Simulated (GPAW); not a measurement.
# Calculated records

### STM contrast on TiSi2As4 monolayer

The cell holds 7 atoms: 4 As, 2 Si and 1 Ti. Cell: a = 3.708 Å, b = 3.708 Å, c = 23.899 Å, α = 90.0°, β = 90.0°, γ = 120.0°. Vacuum lies along c.

| Item | Value |
| --- | --- |
| method | GPAW, PAW setups; slab in vacuum (and 1 further level or step) |
| program | GPAW 26.7.0 |
| settings of one run | mode pw, cutoff 400 eV, PBE, k mesh (9, 9), fermi-dirac smearing, smearing width 0.05 eV, nbands 200, dipole on, probe 4.8 Å, height 3 Å, vac 7 Å, STM (-1, 1) V |
| cost | 3 runs, 24 min in all on 1 thread of Intel Xeon at 2.60GHz (Ice Lake), shared host (the runs of this entry) |
| notes | The runs had no spin polarisation, so a magnetic state, which thin layers of d-metal atoms can have, wasn’t tested. The layer’s cell and atoms come from the relaxation; spin-orbit coupling and temperature are left out. |
| work function, upper and lower face | 5.054 and 5.062 eV |
| dipole along the normal | 4.1e-4 e Å, near the numerical noise |
| corrugation at -1 V | 0.472 Å |
| corrugation at 1 V | 0.250 Å |

The corrugation at constant current is largest at -1 V, where the tip height varies by 0.47 Å over the cell. Negative sample bias images filled states, positive bias empty ones. The images are of Tersoff-Hamann type: an s-wave tip, no tip-sample forces, heights closer than in a microscope.

[Hosts, paths, dates, database ids (printed as entryN), source tags and the programs' standing remarks are cut or masked in the printed files.]
